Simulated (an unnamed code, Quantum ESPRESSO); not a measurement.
# 1T-CdBr2, layer by layer, part 2 of 7

What does each added layer of 1T-CdBr2 bring in screening, and what does it do to the gap?

Quantum ESPRESSO 7.5; plane-wave DFT, PBE, GBRV ultrasoft pseudopotentials; geometry by the unnamed code with PAW datasets.

So far: The starting structure; Geometry from the unnamed code, 1 layer.

## (3) Ground state, 1 layer: no field

The zero-field run is the reference. tefield and dipfield are on already, so that all runs share k-points and boundary.

Level of this step: plane-wave DFT, PBE, GBRV ultrasoft pseudopotentials (Quantum ESPRESSO 7.5).

Contents of n1.f0.in:

```
&control
  prefix = 'n1.f0'
  outdir = './out'
  pseudo_dir = './pseudo'
  calculation = 'scf'
  tprnfor = .true.
  tefield = .true.
  dipfield = .true.
/
&system
  ibrav = 0
  nat = 3
  ntyp = 2
  ecutwfc = 40
  ecutrho = 200
  occupations = 'smearing'
  smearing = 'fd'
  degauss = 0.004
  edir = 3
  emaxpos = 0.97
  eopreg = 0.04
  eamp = 0.0
  nbnd = 17
/
&electrons
  conv_thr = 1e-09
  mixing_beta = 0.4
  electron_maxstep = 120
  mixing_mode = 'plain'
/
ATOMIC_SPECIES
  Br  79.9040  br_pbe_v1.4.uspp.F.UPF
  Cd  112.4140  cd_pbe_v1.uspp.F.UPF
CELL_PARAMETERS angstrom
  4.06890705387935 -0.00000000000000 -0.00000000000000
  -2.03445352693967 3.52377687429721 0.00000000000000
  -0.00000000000000 -0.00000000000000 19.16897272150000
ATOMIC_POSITIONS crystal
  Br  0.666666666667 0.333333333333 0.418432446551
  Cd  -0.000000000000 -0.000000000000 0.499999994036
  Br  0.333333333333 0.666666666667 0.581567559413
K_POINTS automatic
  6 6 1 0 0 0
```

Run with:

```sh
> OMP_NUM_THREADS=1 mpirun -n 4 pw.x -nk 2 -in n1.f0.in > n1.f0.out
```

Log:

```text
Program PWSCF v.7.5 starts
[citation notice left out]

     Parallel version (MPI & OpenMP), running on       4 processor cores
     Number of MPI processes:                 4
     Threads/MPI process:                     1

     MPI processes distributed on     1 nodes
[...]
Current dimensions of program PWSCF are:
     Max number of different atomic species (ntypx) = 10
     Max number of k-points (npk) =  40000
     Max angular momentum in pseudopotentials (lmaxx) =  4
     Presently no symmetry can be used with electric field

     K-points division:     npool     =       2
     R & G space division:  proc/nbgrp/npool/nimage =       2
     Subspace diagonalization in iterative solution of the eigenvalue problem:
     a serial algorithm will be used

     Parallelization info
     --------------------
     sticks:   dense  smooth     PW     G-vecs:    dense   smooth      PW
     Min         408     324    104                44312    31750    5684
     Max         409     325    107                44315    31767    5685
     Sum         817     649    211                88627    63517   11369

     Using Slab Decomposition

     bravais-lattice index     =            0
     lattice parameter (alat)  =       7.6891  a.u.
     unit-cell volume          =    1854.7339 (a.u.)^3
     number of atoms/cell      =            3
     number of atomic types    =            2
     number of electrons       =        26.00
     number of Kohn-Sham states=           17
     kinetic-energy cutoff     =      40.0000  Ry
     charge density cutoff     =     200.0000  Ry
     scf convergence threshold =      1.0E-09
     mixing beta               =       0.4000
     number of iterations used =            8  plain     mixing
     Exchange-correlation= SLA  PW   PBE  PBE
                           (   1   4   3   4   0   0   0)

     celldm(1)=   7.689120  celldm(2)=   0.000000  celldm(3)=   0.000000
     celldm(4)=   0.000000  celldm(5)=   0.000000  celldm(6)=   0.000000

     crystal axes: (cart. coord. in units of alat)
               a(1) = (   1.000000  -0.000000  -0.000000 )
               a(2) = (  -0.500000   0.866025   0.000000 )
               a(3) = (  -0.000000  -0.000000   4.711086 )

     reciprocal axes: (cart. coord. in units 2 pi/alat)
               b(1) = (  1.000000  0.577350  0.000000 )
               b(2) = (  0.000000  1.154701  0.000000 )
               b(3) = (  0.000000  0.000000  0.212265 )

     PseudoPot. # 1 for Br read from file:
     ./pseudo/br_pbe_v1.4.uspp.F.UPF
     Pseudo is Ultrasoft + core correction, Zval =  7.0
     Generated by new atomic code, or converted to UPF format
     Using radial grid of  879 points,  6 beta functions with:
                l(1) =   0
                l(2) =   0
                l(3) =   1
                l(4) =   1
                l(5) =   2
                l(6) =   2
     Q(r) pseudized with  8 coefficients,  rinner =    1.100   1.100   1.100
                                                       1.100   1.100

     PseudoPot. # 2 for Cd read from file:
     ./pseudo/cd_pbe_v1.uspp.F.UPF
     Pseudo is Ultrasoft + core correction, Zval = 12.0
     Generated by new atomic code, or converted to UPF format
     Using radial grid of  889 points,  6 beta functions with:
                l(1) =   0
                l(2) =   0
                l(3) =   1
                l(4) =   1
                l(5) =   2
                l(6) =   2
     Q(r) pseudized with  6 coefficients,  rinner =    1.000   1.000   1.000
                                                       1.000   1.000

     atomic species   valence    mass     pseudopotential
     Br                7.00    79.90400     Br( 1.00)
     Cd               12.00   112.41400     Cd( 1.00)

     No symmetry found

   Cartesian axes

     site n.     atom                  positions (alat units)
         1        Br     tau(   1) = (   0.5000000   0.2886751   1.9712714  )
         2        Cd     tau(   2) = (   0.0000000   0.0000000   2.3555432  )
         3        Br     tau(   3) = (  -0.0000000   0.5773503   2.7398150  )

     number of k points=    20  Fermi-Dirac smearing, width (Ry)=  0.0040
                       cart. coord. in units 2pi/alat
        k(    1) = (   0.0000000   0.0000000   0.0000000), wk =   0.0555556
        k(    2) = (   0.0000000   0.1924501   0.0000000), wk =   0.1111111
        k(    3) = (   0.0000000   0.3849002   0.0000000), wk =   0.1111111
        k(    4) = (   0.0000000  -0.5773503   0.0000000), wk =   0.0555556
        k(    5) = (   0.1666667   0.0962250   0.0000000), wk =   0.1111111
        k(    6) = (   0.1666667   0.2886751   0.0000000), wk =   0.1111111
        k(    7) = (   0.1666667   0.4811252   0.0000000), wk =   0.1111111
        k(    8) = (   0.1666667  -0.4811252   0.0000000), wk =   0.1111111
        k(    9) = (   0.1666667  -0.2886751   0.0000000), wk =   0.1111111
        k(   10) = (   0.1666667  -0.0962250   0.0000000), wk =   0.1111111
[...]
k(   20) = (  -0.5000000  -0.8660254   0.0000000), wk =   0.0555556

     Dense  grid:    88627 G-vectors     FFT dimensions: (  36,  36, 180)

     Smooth grid:    63517 G-vectors     FFT dimensions: (  32,  32, 150)

     Check: negative core charge=   -0.000001

     Initial potential from superposition of free atoms

     starting charge      25.4999, renormalised to      26.0000

     negative rho (up, down):  2.183E-02 0.000E+00

     Adding external electric field

     Computed dipole along edir(3) :
        Dipole               -0.0000 Ry au,         -0.0000 Debye
        Dipole field         -0.0000 Ry au,

        Potential amp.        0.0000 Ry
        Total length         34.7751 bohr

     Starting wfcs are   17 randomized atomic wfcs

     Self-consistent Calculation

     iteration #  1     ecut=    40.00 Ry     beta= 0.40
     Davidson diagonalization with overlap
     ethr =  1.00E-02,  avg # of iterations =  4.7

     Threshold (ethr) on eigenvalues was too large:
     Diagonalizing with lowered threshold

     Davidson diagonalization with overlap
     ethr =  1.20E-04,  avg # of iterations =  7.3

     negative rho (up, down):  2.147E-02 0.000E+00

     Adding external electric field

     Computed dipole along edir(3) :
        Dipole               -0.0000 Ry au,         -0.0001 Debye
        Dipole field         -0.0000 Ry au,

        Potential amp.        0.0000 Ry
        Total length         34.7751 bohr

     total energy              =    -208.60605983 Ry
     estimated scf accuracy    <       0.03333911 Ry

     iteration #  2     ecut=    40.00 Ry     beta= 0.40
[...]
negative rho (up, down):  2.146E-02 0.000E+00

[...]
Dipole                0.0001 Ry au,          0.0002 Debye
[...]
total energy              =    -208.61054326 Ry
     estimated scf accuracy    <       0.00536803 Ry

     iteration #  3     ecut=    40.00 Ry     beta= 0.40
[...]
negative rho (up, down):  2.150E-02 0.000E+00

[...]
Dipole               -0.0001 Ry au,         -0.0003 Debye
[...]
total energy              =    -208.61088388 Ry
     estimated scf accuracy    <       0.00132431 Ry

     iteration #  4     ecut=    40.00 Ry     beta= 0.40
[...]
negative rho (up, down):  2.152E-02 0.000E+00

[...]
Dipole                0.0001 Ry au,          0.0003 Debye
[...]
total energy              =    -208.61095575 Ry
     estimated scf accuracy    <       0.00013259 Ry

     iteration #  5     ecut=    40.00 Ry     beta= 0.40
[...]
negative rho (up, down):  2.153E-02 0.000E+00

[...]
Dipole               -0.0003 Ry au,         -0.0007 Debye
[...]
total energy              =    -208.61098701 Ry
     estimated scf accuracy    <       0.00000520 Ry

     iteration #  6     ecut=    40.00 Ry     beta= 0.40
[...]
negative rho (up, down):  2.154E-02 0.000E+00

[...]
Dipole                0.0004 Ry au,          0.0011 Debye
[...]
total energy              =    -208.61098900 Ry
     estimated scf accuracy    <       0.00000042 Ry

     iteration #  7     ecut=    40.00 Ry     beta= 0.40
[...]
negative rho (up, down):  2.154E-02 0.000E+00

[...]
Dipole               -0.0000 Ry au,         -0.0000 Debye
[...]
total energy              =    -208.61098912 Ry
     estimated scf accuracy    <       0.00000017 Ry

     iteration #  8     ecut=    40.00 Ry     beta= 0.40
[...]
negative rho (up, down):  2.154E-02 0.000E+00

[...]
Dipole               -0.0000 Ry au,         -0.0000 Debye
[...]
total energy              =    -208.61098915 Ry
     estimated scf accuracy    <          6.8E-09 Ry

     iteration #  9     ecut=    40.00 Ry     beta= 0.40
[...]
negative rho (up, down):  2.154E-02 0.000E+00

[...]
Dipole                0.0000 Ry au,          0.0000 Debye
[...]
total energy              =    -208.61098916 Ry
     estimated scf accuracy    <          1.4E-09 Ry

     iteration # 10     ecut=    40.00 Ry     beta= 0.40
[...]
negative rho (up, down):  2.154E-02 0.000E+00

[...]
Dipole               -0.0000 Ry au,         -0.0001 Debye
[...]
End of self-consistent calculation

          k = 0.0000 0.0000 0.0000 (  7987 PWs)   bands (ev):

   -17.4068 -17.0020 -10.7335 -10.7335 -10.5952 -10.4667 -10.4667  -6.7688
    -4.5425  -4.3360  -4.3360  -3.9524  -3.9524  -0.7362   1.4047   2.8155
     2.9802

          k = 0.0000 0.1925 0.0000 (  7927 PWs)   bands (ev):

   -17.3176 -16.9855 -10.7040 -10.6808 -10.5558 -10.4808 -10.4636  -6.8132
    -5.0211  -4.5804  -4.5020  -4.4207  -3.9631  -0.1218   2.1605   2.9142
     3.2601

          k = 0.0000 0.3849 0.0000 (  7932 PWs)   bands (ev):

   -17.1226 -16.9589 -10.6735 -10.6083 -10.4892 -10.4463 -10.4232  -7.0459
    -6.0015  -5.0773  -5.0053  -4.2433  -4.0129   0.0602   2.2307   3.9133
     3.9625

          k = 0.0000-0.5774 0.0000 (  7918 PWs)   bands (ev):

   -16.9829 -16.9820 -10.6727 -10.6149 -10.4749 -10.3850 -10.3549  -7.2290
    -6.4461  -5.2012  -5.1578  -4.1694  -4.0411  -0.1938   2.2327   4.2758
     4.7437

          k = 0.1667 0.0962 0.0000 (  7927 PWs)   bands (ev):

   -17.3176 -16.9855 -10.7040 -10.6808 -10.5558 -10.4808 -10.4636  -6.8132
    -5.0211  -4.5804  -4.5020  -4.4207  -3.9631  -0.1218   2.1605   2.9142
     3.2601

          k = 0.1667 0.2887 0.0000 (  7898 PWs)   bands (ev):

   -17.1755 -16.9629 -10.6712 -10.5956 -10.5120 -10.4889 -10.4388  -6.9492
    -5.5621  -5.3679  -4.6648  -4.3131  -4.1664   0.2804   2.8727   3.0520
     3.8340

[...]
the Fermi energy is    -2.5424 ev

!    total energy              =    -208.61098916 Ry
     estimated scf accuracy    <          8.8E-11 Ry
     smearing contrib. (-TS)   =      -0.00000000 Ry
     internal energy E=F+TS    =    -208.61098916 Ry

     The total energy is F=E-TS. E is the sum of the following terms:
     one-electron contribution =    -632.56411833 Ry
     hartree contribution      =     326.04835461 Ry
     xc contribution           =     -91.66049840 Ry
     ewald contribution        =     189.56527295 Ry
     electric field correction =       0.00000000 Ry

     convergence has been achieved in  10 iterations

     negative rho (up, down):  2.154E-02 0.000E+00

     Forces acting on atoms (cartesian axes, Ry/au):

     atom    1 type  1   force =     0.00000040   -0.00000084   -0.00103984
     atom    2 type  2   force =    -0.00000080    0.00000161   -0.00000724
     atom    3 type  1   force =     0.00000040   -0.00000077    0.00104708

     Total force =     0.001476     Total SCF correction =     0.000030

[...]
=------------------------------------------------------------------------------=
   JOB DONE.
=------------------------------------------------------------------------------=
```

This step gave:

```
free energy                          : -2838.2971 eV
Fermi energy                         : -2.542 eV
dipole along the normal              : -2.08e-5 e·Å
valence top, on the run's zero       : -3.952 eV
conduction bottom, on the run's zero : -0.7362 eV
gap by band count                    : 3.216 eV
```

The run needed 10 iterations to bring the estimated error under 1e-09 Ry; the largest force on any atom, held or free, is 0.03 eV/Å.

## (4) Electrostatic potential, 1 layer

The vacuum level is read from the electrostatic potential (plot_num = 11), averaged over planes.

Contents of n1.f0.pot.in:

```
&inputpp
  prefix = 'n1.f0'
  outdir = './out'
  filplot = 'n1.f0.pot.dat'
  plot_num = 11
/
```

Run with:

```sh
> OMP_NUM_THREADS=1 mpirun -n 4 pp.x -in n1.f0.pot.in > n1.f0.pot.out
```

Log:

```text
[banner, memory and clock lines left out]
Program POST-PROC v.7.5 starts

          URL

     ./out/n1.f0.save/

     IMPORTANT: XC functional enforced from input :
     Exchange-correlation= PBE
                           (   1   4   3   4   0   0   0)
     Any further DFT definition will be discarded
     Please, verify this is what you really want

     Check: negative core charge=   -0.000001

     negative rho (up, down):  2.154E-02 0.000E+00

     Adding external electric field

     Computed dipole along edir(3) :
        Dipole               -0.0000 Ry au,         -0.0001 Debye
        Dipole field         -0.0000 Ry au,

        Potential amp.        0.0000 Ry
        Total length         34.7751 bohr

     Calling punch_plot, plot_num =  11

     Adding external electric field

     Computed dipole along edir(3) :
        Dipole               -0.0000 Ry au,         -0.0001 Debye
        Dipole field         -0.0000 Ry au,

        Potential amp.        0.0000 Ry
        Total length         34.7751 bohr

     Writing data to file  n1.f0.pot.dat
     Message from routine chdens:
     namelist plot not found or invalid, exiting
```

This step gave:

| Item | Value |
| --- | --- |
| slope of the potential above | 9.07e-6 eV/Å |
| upper vacuum line continued to the top atoms, over the valence top | 7.303 eV |
| slope of the potential below | 1.08e-5 eV/Å |
| lower vacuum line continued to the bottom atoms, over the valence top | 7.303 eV |
| vacuum level at the upper face over the valence top of the mesh | 7.303 eV |
| vacuum level at the lower face over the valence top of the mesh | 7.303 eV |

Electrostatic potential energy of an electron, with the sawtooth; zero at the highest filled level of the SCF mesh. Table of potential energy, planar mean by z:

z (Å), potential energy, planar mean (eV) and a bar from the least value:
```
        0       7.30 ##########################
        1       7.30 ##########################
        2       7.30 ##########################
        3       7.30 ##########################
        4       7.30 ##########################
        5       7.30 ##########################
        6       7.24 ##########################
        7       5.72 ######################
        8       8.91 ##############################
        9      -1.53 ##
       10      -2.48 
       11       7.41 ##########################
       12       4.61 ###################
       13       7.19 #########################
       14       7.30 ##########################
       15       7.30 ##########################
       16       7.30 ##########################
       17       7.30 ##########################
       18       7.30 ##########################
       19       7.30 ##########################
```

## (5) Self-consistent run, 1 layer: field 0.1 V/Å

eamp is the field in Hartree atomic units (1 a.u. = 51.42 V/Å). With dipfield on, it is the field in the vacuum beside an isolated sheet. The run starts from the density of the one before.

n1.f1.in is the input of step 3 with these lines changed:

```diff
@@ -1,3 +1,3 @@
 &control
-  prefix = 'n1.f0'
+  prefix = 'n1.f1'
   outdir = './out'
@@ -21,3 +21,3 @@
   eopreg = 0.04
-  eamp = 0.0
+  eamp = 0.00194469
   nbnd = 17
@@ -29,2 +29,3 @@
   mixing_mode = 'plain'
+  startingpot = 'file'
 /
```

Run with:

```sh
> cp -r out/n1.f0.save out/n1.f1.save
> OMP_NUM_THREADS=1 mpirun -n 4 pw.x -nk 2 -in n1.f1.in > n1.f1.out
```

Log:

```text
[banner, memory and clock lines left out]
Program PWSCF v.7.5 starts
[...]
number of electrons       =        26.00
     number of Kohn-Sham states=           17
     kinetic-energy cutoff     =      40.0000  Ry
     charge density cutoff     =     200.0000  Ry
[...]
number of k points=    20  Fermi-Dirac smearing, width (Ry)=  0.0040
[...]
Dense  grid:    88627 G-vectors     FFT dimensions: (  36,  36, 180)
[...]
The initial density is read from file :
[...]
negative rho (up, down):  2.154E-02 0.000E+00
[...]
Starting wfcs are   17 randomized atomic wfcs
[...]
negative rho (up, down):  2.153E-02 0.000E+00
[...]
estimated scf accuracy    <       0.00238226 Ry
[...]
negative rho (up, down):  2.153E-02 0.000E+00
[...]
estimated scf accuracy    <       0.00240090 Ry
[...]
negative rho (up, down):  2.152E-02 0.000E+00
[...]
estimated scf accuracy    <       0.00000260 Ry
[...]
negative rho (up, down):  2.153E-02 0.000E+00
[...]
estimated scf accuracy    <       0.00000058 Ry
[...]
negative rho (up, down):  2.154E-02 0.000E+00
[...]
estimated scf accuracy    <       0.00000003 Ry
[...]
negative rho (up, down):  2.154E-02 0.000E+00
[...]
estimated scf accuracy    <          5.2E-09 Ry
[...]
negative rho (up, down):  2.154E-02 0.000E+00
[...]
Computed dipole along edir(3) :
        Dipole                0.0685 Ry au,          0.1741 Debye
        Dipole field          0.0005 Ry au,
        E field amplitude [Ha a.u.]:  1.9447E-03
        Potential amp.        0.1030 Ry
        Total length         34.7751 bohr
[...]
the Fermi energy is    -2.5314 ev
!    total energy              =    -208.61112244 Ry
     estimated scf accuracy    <          5.0E-10 Ry
     smearing contrib. (-TS)   =      -0.00000000 Ry
     internal energy E=F+TS    =    -208.61112244 Ry
[...]
one-electron contribution =    -632.56341547 Ry
     hartree contribution      =     326.04770720 Ry
     xc contribution           =     -91.66045249 Ry
     ewald contribution        =     189.56527295 Ry
     electric field correction =      -0.00023463 Ry
     convergence has been achieved in   7 iterations
     negative rho (up, down):  2.154E-02 0.000E+00
[...]
Total force =     0.002578     Total SCF correction =     0.000104
[...]
```

This step gave:

* free energy: -2838.2989 eV
* Fermi energy: -2.531 eV
* dipole along the normal: 0.03625 e·Å
* valence top, on the run's zero: -3.937 eV
* conduction bottom, on the run's zero: -0.7225 eV
* gap by band count: 3.214 eV

## (6) Potential by pp.x, 1 layer

Contents of n1.f1.pot.in:

```
&inputpp
  prefix = 'n1.f1'
  outdir = './out'
  filplot = 'n1.f1.pot.dat'
  plot_num = 11
/
```

Run with:

```sh
> OMP_NUM_THREADS=1 mpirun -n 4 pp.x -in n1.f1.pot.in > n1.f1.pot.out
```

Numbers from this step:

```
slope of the potential above                                          : 0.1000 eV/Å
upper vacuum line continued to the top atoms, over the valence top    : 7.229 eV
slope of the potential below                                          : 0.1000 eV/Å
lower vacuum line continued to the bottom atoms, over the valence top : 7.374 eV
```

The slope in the vacuum is 0.100 eV/Å for an applied 0.10 V/Å, as it should be.

(Part 2 of 7 ends here.)

[Logs are printed without paths, hosts, clocks, repeated set-up lines and the standing remarks that a program may print on its own settings, such as how far it seeks lower states.]

[Hosts, paths, dates, database ids (printed as entryN), source tags and the programs' standing remarks are cut or masked in the printed files.]

[Maps of the electrostatic potential energy from the unnamed code leave out the sawtooth potential of an applied field or a dipole correction, so their vacuum need not be flat; planar profiles and work functions include it.]
